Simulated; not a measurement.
Records of electronic-structure calculations.

**Mg3PbO (model cell, started as antiperovskite): relaxing the cell for a phonon run**

Symmetry: Pm-3m, No. 221, cubic system. The conventional cell has a = 4.326 Å, b = 4.326 Å, c = 4.326 Å, α = 90.00°, β = 90.00°, γ = 90.00°. Nearest to Pb lie 12 Mg at 3.06 Å. Nearest to O lie 6 Mg at 2.16 Å. Nearest to Mg lie 2 O at 2.16 Å. Farther neighbours and most contacts between anions are not listed.

| Item | Value |
| --- | --- |
| method | DFT LDA, scalar-relativistic, plane waves, PAW; PAW set soft_1 |
| program | unnamed code |
| settings of one run | cutoff 420 eV, 8×8×8 k-mesh, Methfessel-Paxton occupations, smearing width 0.2 eV, PAW set soft 1 |
| cost | 4 runs, 5.8 s in all on 8 threads of Arm Neoverse V2, shared host (the runs of this entry) |
| notes | The structure was built from a prototype and need not be the compound’s stable phase. Spin-orbit coupling is left out, which can matter for the heavy elements here. The PAW files were made for PBE and serve the other functionals too. The starting cell was built on a prototype and not taken from a measurement, so the phase need not exist. |
| space group after relaxation (within 0.01 Å) | Pm-3m |
| lattice constant a | 4.326 Å |
| lattice constant b | 4.326 Å |
| lattice constant c | 4.326 Å |
| volume per atom | 16.2 Å³ |

The forces vanish by symmetry and the pressure is 0.001 GPa, within the tolerances set. The cell now holds 16.19 Å³/atom. The relaxation keeps the symmetry of its start, so it says nothing on stability against lower symmetry.

[Hosts, paths, dates, database ids (printed as entryN), source tags and the programs' standing remarks are cut or masked in the printed files.]
